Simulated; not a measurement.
## Sensitivity of the G0W0 gap of CaI2 (2H monolayer)

Aim: change settings of a G0W0 run on CaI2 (2H monolayer) and see what moves.

Program: an electronic-structure code. Level of theory: G0W0 on PBE, plane waves, PAW. Results are calculated unless marked as measured.

In doubt: GW ran without a cut-off Coulomb interaction for the vacuum (step 4), so the values of those runs are not to be relied on.

## (1) Set-up

The cell holds 3 atoms: 1 Ca and 2 I. Its edges and angles: a = 4.377 Å, b = 4.377 Å, c = 31.000 Å, α = 90.0°, β = 90.0°, γ = 120.0°. Vacuum lies along c.

The structure was relaxed with PBE. The runs that relaxed it are not among those shown. Spin-orbit coupling is left out unless a step names it. The default PAW set here is soft_2. Its files were made with PBE. The Coulomb interaction is cut off across the vacuum.

## (2) The base run: 3×3×1 mesh, 317 empty bands, screening to 42 eV

Now the one-shot GW correction: screening in the RPA, then the self-energy of the levels asked for.

input.yaml reads:

```yaml
crystal:
  lattice:
    - [4.3768936051, 0.0, 0.0]
    - [-2.1884468026, 3.7905010517, 0.0]
    - [0.0, 0.0, 31.0]
  atoms:
    - { symbol: Ca, position: [0.3333333333, 0.6666666667, 0.5] }
    - { symbol: I, position: [0.6666666667, 0.3333333333, 0.5627600542] }
    - { symbol: I, position: [0.6666666667, 0.3333333333, 0.4372399458] }
  periodic: [true, true, false]
kpoints:
  mp_grid: { grid: [3, 3, 1] }
hamiltonian:
  xc: pbe
scf:
  occupations: { method: fixed }
gw:
  n_empty_bands: 317
  ecut_chi: 42.0
  qp_bands: [v2, c2]
  qp_kpoints: band_edges
  screening: { model: contour_deformation }
```

On the command line:

```console
dft run input.yaml --threads 4 --pin off --max-ram 13824MiB --backend cpu --events-out ev --progress --plain --runs-dir out
```

Numbers of over 12 decimals in the logs are rounded to 6 here.

The log of the run:

```text
Engine: dft, aarch64-unknown-linux-gnu
Pseudopotentials: kind: paw
Pseudopotential: Ca, paw, valence charge 10, recommended cutoff 420 eV (normal), Ca.paw
Pseudopotential: I, paw, valence charge 17, recommended cutoff 420 eV (normal), I.paw
Functional definition: PBE
  parameter kappa = 0.804
  parameter beta = 0.066725
  exchange = pbe_x(kappa = kappa, mu = beta*pi^2/3)
  correlation = pbe_c(beta = beta)
Crystal: 3 atoms, lattice volume = 514.309 Å³
Basis set: ecut = 420 eV, 10129 PW (Γ)
Bands: 27, of which v1, the nominal top of the filled ones, is band 22 counted from 1 (21 counted from 0)
Symmetry: 12 space group operations
Space group: P-6m2 (ITA 187), of the structure as read, at distance tolerance 8.0e-5 Å
k-points: 3 of 9 (time reversal used)
Non-local potential: Ca, projectors of the file, l = 0: 3, l = 1: 2, l = 2: 2
Non-local potential: I, projectors of the file, l = 0: 2, l = 1: 2, l = 2: 2, l = 3: 2
PAW form: soft (Blöchl's): semilocal exchange-correlation on the pseudo side does not see the compensation charge
PAW one-centre angular grid: Ca, 110 points (default); XC on 64 Gauss nodes
PAW one-centre angular grid: I, 590 points (default); XC on 64 Gauss nodes
Initial density: superposition of atomic densities (neutral atoms: chi_scale 0, normalization atom), corrected by the library's trained network
Initial wavefunctions: pseudopotential atomic-orbital guess
Functional: x = pbe(κ = 0.804, μ = 0.219515), c = pbe(β = 0.066725)
SCF iter   1: F=—  HF=-16847.243831 eV  |F-HF|=—  |Δ(HF+E_count)|=         —  Δρ=6.70e-4  dr2=8.46e-3  ethr=1.77e-3  ⟨swp⟩=10.3  Hψ=473  notcnv=0  defer=9
preconditioner: auto → Resta (q_TF=auto, 1.811 Å⁻¹)  ε∞=1.5  [insulator: Δε(μ)=3.431 eV  Ē_g=8.975 eV  n_scr=58 (ndim 8)  ℏωp=6.5 eV  f_vac=0.750  ε∞_Penn≈1.5  vacuum switching on, ρ_ref=5.8e-3 e/Å³]
SCF iter   2: F=—  HF=-16847.243134 eV  |F-HF|=—  |Δ(HF+E_count)|=   6.97e-4  Δρ=2.85e-4  dr2=7.47e-4  ethr=1.92e-5  ⟨swp⟩=6.0  Hψ=220  notcnv=0  defer=10
SCF iter   3: F=—  HF=-16847.243653 eV  |F-HF|=—  |Δ(HF+E_count)|=   5.20e-4  Δρ=1.46e-4  dr2=1.72e-4  ethr=1.70e-6  ⟨swp⟩=4.7  Hψ=194  notcnv=0  defer=9
SCF iter   4: F=—  HF=-16847.244366 eV  |F-HF|=—  |Δ(HF+E_count)|=   7.13e-4  Δρ=4.72e-5  dr2=2.47e-5  ethr=3.90e-7  ⟨swp⟩=2.7  Hψ=125  notcnv=0  defer=9
SCF iter   5: F=—  HF=-16847.244454 eV  |F-HF|=—  |Δ(HF+E_count)|=   8.80e-5  Δρ=1.59e-5  dr2=4.47e-6  ethr=5.62e-8  ⟨swp⟩=3.3  Hψ=127  notcnv=0  defer=9
SCF iter   6: F=-16847.244456 eV  HF=-16847.244456 eV  |F-HF|=1.09e-7  |Δ(HF+E_count)|=   1.77e-6  Δρ=2.94e-6  dr2=7.39e-8  ethr=2.27e-10  ⟨swp⟩=24.7  Hψ=762  notcnv=0
SCF 1 converged in 6 iterations: F = -16847.244456 eV  dr2 = 7.39e-8
[...]
NSCF: frozen V_eff on 3 k-points
G₀W₀ screening: q 1/3
[... further progress lines ...]
NSCF: frozen V_eff on 1 k-points
SCF converged after 6 iterations
Free energy (F): -16847.244456 eV
Harris-Foulkes:  -16847.244456 eV  (|F-HF|=1.09e-7)
Internal energy: -16847.244456 eV  (E = F + TS)
E sigma→0 (E₀):  -16847.244456 eV
Fermi energy:    -6.713249 eV
--- Per-component energies (eV) ---
  E_band       = -1419.869164
  E_kinetic    = 654.780595
  E_local      = -65088.760344  (includes V_loc(G=0)·N_el)
  E_nonlocal   = -117.324050
  E_hartree    = 32229.578663
  E_xc         = -393.303898
  E_vxc        = -428.239044  (∫ρ·V_xc dr)
  E_paw        = -10491.858887  (= ΣΔE_a)
  E_vpaw       = -899.467655  (= ΣTr[D̂ρ^β])
  E_aug_tail   = -0.000030  (compensation charges beyond the density's cutoff)
  E_ewald      = 26359.643495
  E_smearing   = -0.000000  (= −TS)
  E_closure    = -0.000000  (closes the sum)
  Σ components = -16847.244456   (vs F -16847.244456, Δ=0.00e0)
--- Band table (eV) ---
  k-point 0: bands = [... 18 lower, -7.0220, -7.0220, -6.7132, -6.7132, -2.5293, -2.3818, -1.8802, -1.8802, ... 1 higher]
  k-point 1: bands = [... 18 lower, -8.0811, -7.2122, -7.1562, -6.9225, -3.2323, -1.6016, -1.4676, -1.4631, ... 1 higher]
  k-point 2: bands = [... 18 lower, -8.2429, -8.1995, -7.9002, -6.8677, -2.7720, -1.7752, -1.1523, -1.0114, ... 1 higher]
--- G₀W₀: contour deformation, 6 samples at zero and on the imaginary axis and 1 off it, 9 q-points, 317 empty bands' worth ---
  eigenvalues of the whole cell's RPA ε∞ on this k-mesh (on a slab, of 1 + 4πα/V) = 1.1691, 1.6924, 1.6924; static W/v taken at q = 0 is 0.691092
  bands read: the sum over 339 bands ends inside a degenerate multiplet in 1 slot, whose members it reads at an even weight; the widest, k=0: bands 339 to 340 (counted from 1) at 1/2 each
  gw.qp_kpoints: band_edges: 3 of 3 stored k-points solved, in 1 pass; an edge of the gap read off the rows below is read off those points alone
  `?` marks the rows in doubt; gw_qp.tsv's column doubts and the gw_qp event give each row's grounds
    ik  band        ε_KS         Σx   Σc(E_QP)       V_xc       Z   E_QP_lin       E_QP  E_QP is
     0    21     -6.7132   -17.4955     1.7857   -14.6705  0.7957    -7.7719    -7.7525  root
     0    22     -6.7132   -17.4955     1.7857   -14.6705  0.7957    -7.7719    -7.7525  root
     0    23     -2.5293    -4.9510    -2.9485    -8.6850  0.8284    -1.7343    -1.7437  root
     0    24     -2.3818    -6.7247    -4.1928   -12.7877  0.7849    -0.4245    -0.5117  root
     1    21     -7.1562   -17.0617     1.8445   -14.1063  0.7907    -8.2910    -8.2671  root
     1    22     -6.9225   -16.8956     1.7969   -13.9896  0.7966    -8.0543    -8.0315  root
     1    23     -3.2323    -5.5561    -3.6845   -10.6794  0.8011    -1.7524    -1.7936  root
     1    24     -1.6016    -7.2190    -4.0924   -13.2829  0.7879     0.4691     0.3699  root
     2    21     -7.9002   -16.4944     2.0674   -13.1392  0.7827    -9.2268    -9.1880  root
     2    22     -6.8677   -17.0383     1.7748   -14.1853  0.7962    -7.9671    -7.9459  root
     2    23     -2.7720    -5.9564    -3.8993   -11.4086  0.7928    -1.1648    -1.2191  root
     2    24     -1.7752    -6.6712    -4.6640   -13.3450  0.7720     0.3587     0.2346  root ?
```

The job ended after 48 s (4 threads of Arm Neoverse V1, shared host; peak memory 2.8 GiB).

In the SCF lines HF is the Harris–Foulkes energy and dr2 the Hartree energy of the density residual, in eV; the loop may stop once dr2 is under the threshold and the program's other checks hold. Hψ counts applications of the Hamiltonian.

Numbers from this step:

- bands summed: 339
- plane waves in the screening matrix: 315
- q-points in the mesh: 9
- G0W0 gap on the mesh: 5.959 eV
- k of the valence top: 0, 0, 0
- k of the conduction bottom: 0, 0.3333, 0
- starting gap on the mesh: 3.481 eV
- Z at the valence top: 0.7957
- Z at the conduction bottom: 0.8011
- least direct G0W0 gap on the computed points: 6.009 eV

The gap on the mesh goes from 3.48 eV to 5.96 eV, a correction of +2.48 eV. Between the two edge states, bare exchange in place of the xc potential would open the gap by 7.95 eV, and correlation takes back 5.47 eV.

## (3) Variant: taller cell

The cell differs from the one that the last finished run ended in (c 31.000 → 43.000 Å).

input.yaml reads:

```yaml
crystal:
  lattice:
    - [4.3768936051, 0.0, 0.0]
    - [-2.1884468026, 3.7905010517, 0.0]
    - [0.0, 0.0, 43.0]
  atoms:
    - { symbol: Ca, position: [0.3333333333, 0.6666666667, 0.5] }
    - { symbol: I, position: [0.6666666667, 0.3333333333, 0.5452456205] }
    - { symbol: I, position: [0.6666666667, 0.3333333333, 0.4547543795] }
  periodic: [true, true, false]
kpoints:
  mp_grid: { grid: [3, 3, 1] }
hamiltonian:
  xc: pbe
scf:
  occupations: { method: fixed }
gw:
  n_empty_bands: 440
  ecut_chi: 42.0
  qp_bands: [v2, c2]
  qp_kpoints: band_edges
  screening: { model: contour_deformation }
```

The log of the run:

```text
[...]
Crystal: 3 atoms, lattice volume = 713.397 Å³
Basis set: ecut = 420 eV, 14129 PW (Γ)
Bands: 27, of which v1, the nominal top of the filled ones, is band 22 counted from 1 (21 counted from 0)
[... 1 set-up line as in the run before ...]
[...]
k-points: 3 of 9 (time reversal used)
[...]
SCF iter   1: F=—  HF=-16847.243802 eV  |F-HF|=—  |Δ(HF+E_count)|=         —  Δρ=5.57e-4  dr2=7.72e-3  ethr=1.77e-3  ⟨swp⟩=9.7  Hψ=541  notcnv=0  defer=9
[...]
SCF iter   7: F=-16847.244447 eV  HF=-16847.244447 eV  |F-HF|=2.67e-8  |Δ(HF+E_count)|=   1.90e-7  Δρ=1.93e-6  dr2=6.60e-8  ethr=2.27e-10  ⟨swp⟩=39.0  Hψ=685  notcnv=0
SCF 1 converged in 7 iterations: F = -16847.244447 eV  dr2 = 6.60e-8
[...]
NSCF: frozen V_eff on 3 k-points
G₀W₀ screening: q 1/3
[... further progress lines ...]
[...]
SCF converged after 7 iterations
Free energy (F): -16847.244447 eV
[...]
Internal energy: -16847.244447 eV  (E = F + TS)
E sigma→0 (E₀):  -16847.244447 eV
Fermi energy:    -6.713482 eV
[...]
--- Band table (eV) ---
  k-point 0: bands = [... 18 lower, -7.0223, -7.0223, -6.7135, -6.7135, -2.5295, -2.3823, -1.8806, -1.8806, ... 1 higher]
  k-point 1: bands = [... 18 lower, -8.0813, -7.2124, -7.1565, -6.9227, -3.2327, -1.6020, -1.4681, -1.4636, ... 1 higher]
  k-point 2: bands = [... 18 lower, -8.2431, -8.1998, -7.9005, -6.8679, -2.7725, -1.7757, -1.1528, -1.0119, ... 1 higher]
[...]
0    21     -6.7135   -17.4954     1.7839   -14.6704  0.7958    -7.7739    -7.7545  root
     0    22     -6.7135   -17.4954     1.7839   -14.6704  0.7958    -7.7739    -7.7545  root
     0    23     -2.5295    -4.9511    -2.9517    -8.6853  0.8284    -1.7378    -1.7471  root
     0    24     -2.3823    -6.7249    -4.1983   -12.7881  0.7849    -0.4309    -0.5174  root
     1    21     -7.1565   -17.0616     1.8426   -14.1063  0.7908    -8.2932    -8.2692  root
     1    22     -6.9227   -16.8955     1.7925   -13.9896  0.7967    -8.0591    -8.0361  root
     1    23     -3.2327    -5.5563    -3.6878   -10.6796  0.8011    -1.7563    -1.7972  root
     1    24     -1.6020    -7.2194    -4.0959   -13.2834  0.7879     0.4649     0.3661  root
     2    21     -7.9005   -16.4943     2.0658   -13.1391  0.7828    -9.2288    -9.1899  root
     2    22     -6.8679   -17.0383     1.7703   -14.1853  0.7963    -7.9720    -7.9505  root
     2    23     -2.7725    -5.9565    -3.9011   -11.4089  0.7929    -1.1672    -1.2213  root
     2    24     -1.7757    -6.6715    -4.6688   -13.3454  0.7721     0.3529     0.2294  root ?
```

Run time: 1.9 min. Hardware: 4 threads; peak memory 4.8 GiB; 7.1 min of CPU time.

The G0W0 gap on the mesh is 5.957 eV.

Against the base:

| setting | base | variant |
| --- | --- | --- |
| empty bands | 317 | 440 |
| cell height (Å) | 31.0 | 43.0 |

| quantity | variant | base |
| --- | --- | --- |
| starting gap on the mesh | 3.481 | 3.481 |
| G0W0 gap on the mesh | 5.957 | 5.959 |
| least direct G0W0 gap on the computed points | 6.007 | 6.009 |
| Z at the valence top | 0.796 | 0.796 |
| Z at the conduction bottom | 0.801 | 0.801 |

## (4) Variant: repeated sheets, Coulomb interaction not cut

The cell differs from the one that the last finished run ended in (c 43.000 → 15.900 Å).

input.yaml reads:

```yaml
crystal:
  lattice:
    - [4.3768936051, 0.0, 0.0]
    - [-2.1884468026, 3.7905010517, 0.0]
    - [0.0, 0.0, 15.9]
  atoms:
    - { symbol: Ca, position: [0.3333333333, 0.6666666667, 0.5] }
    - { symbol: I, position: [0.6666666667, 0.3333333333, 0.6223623698] }
    - { symbol: I, position: [0.6666666667, 0.3333333333, 0.3776376302] }
  periodic: [true, true, true]
kpoints:
  mp_grid: { grid: [3, 3, 1] }
hamiltonian:
  xc: pbe
scf:
  occupations: { method: fixed }
gw:
  n_empty_bands: 163
  ecut_chi: 42.0
  qp_bands: [v2, c2]
  qp_kpoints: band_edges
  screening: { model: contour_deformation }
```

The log of the run:

```text
[...]
Crystal: 3 atoms, lattice volume = 263.791 Å³
Basis set: ecut = 420 eV, 5219 PW (Γ)
Bands: 27, of which v1, the nominal top of the filled ones, is band 22 counted from 1 (21 counted from 0)
[... 1 set-up line as in the run before ...]
[...]
k-points: 3 of 9 (time reversal used)
[...]
SCF iter   1: F=—  HF=-16847.243675 eV  |F-HF|=—  |Δ(HF+E_count)|=         —  Δρ=9.64e-4  dr2=9.58e-3  ethr=1.77e-3  ⟨swp⟩=7.3  Hψ=368  notcnv=0  defer=8
[...]
SCF iter   6: F=-16847.244455 eV  HF=-16847.244455 eV  |F-HF|=4.06e-9  |Δ(HF+E_count)|=   2.53e-7  Δρ=1.20e-6  dr2=4.87e-9  ethr=2.27e-10  ⟨swp⟩=16.7  Hψ=489  notcnv=0
SCF 1 converged in 6 iterations: F = -16847.244455 eV  dr2 = 4.87e-9
[...]
G₀W₀ screening: q 1/3
[... further progress lines ...]
[...]
SCF converged after 6 iterations
Free energy (F): -16847.244455 eV
[...]
Internal energy: -16847.244455 eV  (E = F + TS)
E sigma→0 (E₀):  -16847.244455 eV
Fermi energy:    -1.761871 eV
[...]
--- Band table (eV) ---
  k-point 0: bands = [... 18 lower, -2.0706, -2.0706, -1.7619, -1.7619, 2.4204, 2.5690, 3.0712, 3.0712, ... 1 higher]
  k-point 1: bands = [... 18 lower, -3.1297, -2.2608, -2.2048, -1.9711, 1.7191, 3.3502, 3.4833, 3.4883, ... 1 higher]
  k-point 2: bands = [... 18 lower, -3.2915, -3.2482, -2.9488, -1.9163, 2.1793, 3.1761, 3.7991, 3.9398, ... 1 higher]
[...]
0    21     -1.7619   -17.5491     1.9379   -14.6704  0.7914    -2.7183    -2.7025  root
     0    22     -1.7619   -17.5491     1.9379   -14.6704  0.7914    -2.7183    -2.7025  root
     0    23      2.4204    -4.8867    -3.0223    -8.6633  0.8238     3.1835     3.1748  root
     0    24      2.5690    -6.6693    -4.2645   -12.7765  0.7808     4.4960     4.4117  root
     1    21     -2.2048   -17.1003     1.9893   -14.1063  0.7865    -3.2289    -3.2095  root
     1    22     -1.9711   -17.0195     1.9722   -13.9896  0.7919    -3.0496    -3.0287  root
     1    23      1.7191    -5.5312    -3.7473   -10.6795  0.7969     3.1593     3.1200  root
     1    24      3.3502    -7.2068    -4.1520   -13.2918  0.7837     5.3785     5.2833  root
     2    21     -2.9488   -16.5503     2.2153   -13.1391  0.7785    -4.1776    -4.1446  root
     2    22     -1.9163   -17.1496     1.9458   -14.1853  0.7916    -2.9538    -2.9348  root
     2    23      2.1793    -5.9412    -3.9549   -11.4087  0.7887     3.7437     3.6919  root
     2    24      3.1761    -6.6596    -4.7179   -13.3450  0.7681     5.2623     5.1435  root ?
```

It took 9.4 s on 4 threads; peak memory 1 GiB; 33 s of CPU time.

Against the base:

| setting | base | variant |
| --- | --- | --- |
| empty bands | 317 | 163 |
| cell height (Å) | 31.0 | 15.9 |
| Coulomb cut-off | across the vacuum | none |

| quantity | variant | base |
| --- | --- | --- |
| starting gap on the mesh | 3.481 | 3.481 |
| G0W0 gap on the mesh | 5.823 | 5.959 |
| least direct G0W0 gap on the computed points | 5.877 | 6.009 |
| Z at the valence top | 0.791 | 0.796 |
| Z at the conduction bottom | 0.797 | 0.801 |

## (5) What came out

| Item | Value |
| --- | --- |
| base | 5.96 eV, 48 s |
| taller cell | 5.96 eV, 1.9 min |
| repeated sheets, Coulomb interaction not cut | 5.82 eV, 9.4 s |

Taller cell: the gap moves by −0.002 eV and the time by a factor of 2.3. The variant differs from the base in empty bands and cell height together, so the change can't be laid to one of them. Repeated sheets, Coulomb interaction not cut: the gap moves by −0.14 eV and the time by a factor of 0.20; such settings are too crude to quote. The variant differs from the base in empty bands, cell height and Coulomb cut-off together, so the change can't be laid to one of them. All runs here use a coarse mesh and modest cutoffs; they test settings and are not final values. The mesh in the plane is coarse for a sheet; gap and any exciton binding can still move on denser ones. The many-body steps are scalar-relativistic: spin-orbit coupling is not in them.

[Paths, hosts, dates, memory and timing lines, banners, echoed tables and standing remarks are left out of the program output.]

[Logs are printed without paths, hosts, clocks, repeated set-up lines and the standing remarks that a program may print on its own settings, such as how far it seeks lower states.]

[Runs of the session that timed out or met a known fault of the program may be left out.]

[Cells called generated may have been cut or substituted from an entry of the Crystallography Open Database or the Materials Project.]

[Hosts, paths, dates, database ids (printed as entryN), source tags and the programs' standing remarks are cut or masked in the printed files.]
